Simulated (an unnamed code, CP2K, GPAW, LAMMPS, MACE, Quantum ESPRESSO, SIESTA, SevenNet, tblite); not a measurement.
# GPAW on glassy 97GeO2-3Na2O (mol %) (93 atoms): settings against a plane-wave reference, part 2 of 2

How do the settings of GPAW change the result for glassy 97GeO2-3Na2O (mol %) (93 atoms)? A plane-wave run serves as the yardstick.

Program: GPAW 26.7.0; the method stands at each step. Banners, paths, timers and routine set-up lines are dropped from the logs unmarked, and long logs keep their key lines alone; longer cuts are marked.

So far. Step 3 (PBE, LCAO dzp, h 0.16 Å): Against the first run (39 %), the force difference from the reference is 39 %: the change moves forces by 20 meV/Å r.m.s., so most of the difference comes from elsewhere. Step 4 (PBE, LCAO sz(dzp), h 0.18 Å): Against the first run (39 %), the force difference from the reference is 43 %, with 378 basis functions against 1217: the smaller basis costs accuracy.

### Step 5. RPBE, LCAO dzp, h 0.18 Å

Method: Kohn-Sham DFT, RPBE, PAW, atomic orbitals (dzp).

Input file run.py:

```python
import numpy as np
from ase.io import read
from gpaw import GPAW, FermiDirac

atoms = read("structure.xyz")
atoms.calc = GPAW(
    mode="lcao",
    basis="dzp",
    h=0.18,
    xc="RPBE",
    kpts={"size": (1, 1, 1), "gamma": True},
    occupations=FermiDirac(0.05),
    maxiter=200,
    symmetry={"point_group": False},
    txt="gpaw.txt",
)
energy = atoms.get_potential_energy(force_consistent=True)
forces = atoms.get_forces()
print(f"energy {energy:.6f} eV")
print("forces (eV/A)")
for i, (a, f) in enumerate(zip(atoms, forces)):
    print(f"{i:4d} {a.symbol:2s} {f[0]:10.5f} {f[1]:10.5f} {f[2]:10.5f}")
print(f"Fermi level {atoms.calc.get_fermi_level():.4f} eV")
for k in range(len(atoms.calc.get_ibz_k_points())):
    for s in range(atoms.calc.get_number_of_spins()):
        e = atoms.calc.get_eigenvalues(kpt=k, spin=s)
        n = np.searchsorted(e, atoms.calc.get_fermi_level())
        print(f"k {k} spin {s} levels about the Fermi level:", np.round(e[max(n - 6, 0):n], 4).tolist(), "|", np.round(e[n:n + 6], 4).tolist())
```

Input file structure.xyz:

```xyz
93
Lattice="11.29216 0.00000 0.00000 0.00000 11.29216 0.00000 0.00000 0.00000 11.29216" Properties=species:S:1:pos:R:3 pbc="T T T"
[... 93 atom lines left out: the same atoms as in the first run ...]
```

Started as:

```
OMP_NUM_THREADS=1 python run.py > output.txt
```

Output:

```text
energy -488.898130 eV
forces (eV/A)
   0 Ge   -1.76691   -0.11606    2.75580
   1 Ge    3.02527    2.87198    0.82316
   2 Ge   -0.24122    4.56115   -2.39382
   3 Ge   -2.09504   -2.18325    2.85756
   4 Ge   -2.92845    2.59018   -1.16342
   5 Ge   -3.33057   -1.85515    1.22061
   6 Ge   -1.83070   -3.21459    0.20477
   7 Ge    0.59388    0.36674   -0.64525
   8 Ge   -0.35897    0.11262    2.28666
   9 Ge   -1.07200    0.74907    0.26676
  10 Ge   -0.15115   -1.71497    0.46046
  11 Ge    0.58328    1.55904   -2.16937
[...]
88 O     1.11216   -1.33014   -1.83259
  89 O     1.44667   -0.26037    4.03725
  90 O     0.74847   -1.51509   -2.37835
  91 O    -0.92785   -0.50333    0.63456
  92 O    -1.01776    2.23534   -2.05270
Fermi level 3.0151 eV
k 0 spin 0 levels about the Fermi level: [1.7358, 1.812, 1.8873, 2.0382, 2.2759, 2.5876] | [3.4424, 4.6493, 4.8882, 5.1923, 5.365, 5.5173]
```

gpaw.txt:

```text
Input parameters:
  mode=LCAO(),
  basis={'default': 'dzp'},
  h=0.18,
  kpts=MonkhorstPack(size=(1, 1, 1), gamma=True),
  maxiter=200,
  occupations=Occupations(name='fermi-dirac', width=0.05, fixmagmom=False),
  symmetry=Symmetry(point_group=False),
  xc=XC(name='RPBE')
[... lines left out ...]
  Fermi-Dirac:
[... lines left out ...]
convergence criteria:
- Maximum [total energy] change in last 3 cyles: 0.0005 eV / valence electron
[... lines left out ...]
Converged in 11 steps
[... lines left out ...]
  Free energy:    -488.898130
[... lines left out ...]
Fermi level: 3.015
[... lines left out ...]
|          0 |       -21.243 |     2.000 |
|        ... |               |           |
|        242 |         1.555 |     2.000 |
|        243 |         1.641 |     2.000 |
[...]
|        257 |         5.712 |     0.000 |
|        ... |               |           |
|        303 |        10.395 |     0.000 |
Gap: 0.855 eV
Transition (v -> c):
  (s=0, k=0, n=249, [0.00, 0.00, 0.00]) -> (s=0, k=0, n=250, [0.00, 0.00, 0.00])
No difference between direct/indirect transitions
```

Against the reference:

| Quantity | Value |
| --- | --- |
| r.m.s. force component | 1.646 eV/Å |
| r.m.s. difference of force components | 533.2 meV/Å |
| longest difference of force vectors | 1793 meV/Å |
| force difference over r.m.s. force | 43.8 % |
| slope of forces against the reference's | 1.318 |
| correlation of force components | 0.9749 |
| gap (highest filled to lowest empty level) | 0.8548 eV |
| gap difference | -0.0938 eV |

Against the first run (39 %), the force difference from the reference is 44 %; the model has changed, so this is no error of the program alone.

### Step 6. The ladder

Differences are against the plane-wave reference, forces as r.m.s. over components; share is that over the reference's r.m.s. force, slope the least-squares factor from reference forces to these. Total energies of different programs have different zeros and aren't compared.

| run | Δ force, r.m.s. (meV/Å) | share (%) | slope | Δ gap (eV) |
| --- | --- | --- | --- | --- |
| reference | - | - | - | - |
| GPAW PBE, LCAO dzp, h 0.18 Å | 474 | 39.0 | 1.285 | -0.145 |
| GPAW PBE, LCAO dzp, h 0.16 Å | 472 | 38.8 | 1.283 | -0.143 |
| GPAW PBE, LCAO sz(dzp), h 0.18 Å (coarse) | 528 | 43.4 | 1.220 | -0.493 |
| GPAW RPBE, LCAO dzp, h 0.18 Å | 533 | 43.8 | 1.318 | -0.0938 |

Rows marked coarse were listed beforehand as settings not expected to be converged; some can still land near the reference.

Within one program, basis, potentials and functional, energies share a zero. Each run against its twin at the usual cutoff or grid and solver:

| run | twin | Δ energy (meV/atom) | Δ force, r.m.s. (meV/Å) |
| --- | --- | --- | --- |
| GPAW PBE, LCAO dzp, h 0.16 Å | LCAO dzp, h 0.18 Å | -37.8 | 20.3 |

### Step 7. Outcome

```yaml
nearest_in_forces: a tie at 39 % of 2 runs: GPAW PBE, LCAO dzp, h 0.18 Å; GPAW PBE, LCAO dzp, h 0.16 Å
```

The PBE runs in local orbitals, coarse settings apart, differ by 39 % in each run; basis, grid and potentials can all enter. Rows with another functional or a dispersion term differ by 44 % (GPAW RPBE, LCAO dzp, h 0.18 Å), which mixes the change of model with differences of basis and potentials. Runs with settings chosen to be coarse differ by 43 % (GPAW PBE, LCAO sz(dzp), h 0.18 Å), their programs' other errors included. Of the electronic-structure runs, GPAW PBE, LCAO dzp, h 0.16 Å is among the nearest, at 39 %. GPAW PBE, LCAO dzp, h 0.18 Å stiffens the forces by a factor of 1.29 while following their directions (correlation 0.979); the slopes of the 4 GPAW runs lie between 1.22 and 1.32. At the same functional, gaps differ from the reference's 0.949 eV by between -0.49 and -0.14 eV. The potentials hold different valence shells: 804 electrons in the reference, 500 in GPAW; this bears on differences. GPAW's setups keep the filled d shell of Ge in the core. The quench rate of 60 K/ps is many orders above laboratory rates, so the cell is likely richer in defects and strain than a real sample. The network of bonds at the start is that of the classical potential that made the cell, and needn't be the one that DFT or experiment would give. The electronic-structure runs sample only Γ, in a cell whose shortest periodic width is 11 Å.

[Also dropped from logs without a mark: logging warnings of Python, and SIESTA's first energy breakdown and zero terms.]

[Logs are printed without paths, hosts, clocks, repeated set-up lines and the standing remarks that a program may print on its own settings, such as how far it seeks lower states.]

[Hosts, paths, dates, database ids (printed as entryN), source tags and the programs' standing remarks are cut or masked in the printed files.]

[This study's Quantum ESPRESSO runs used version 7.5.]
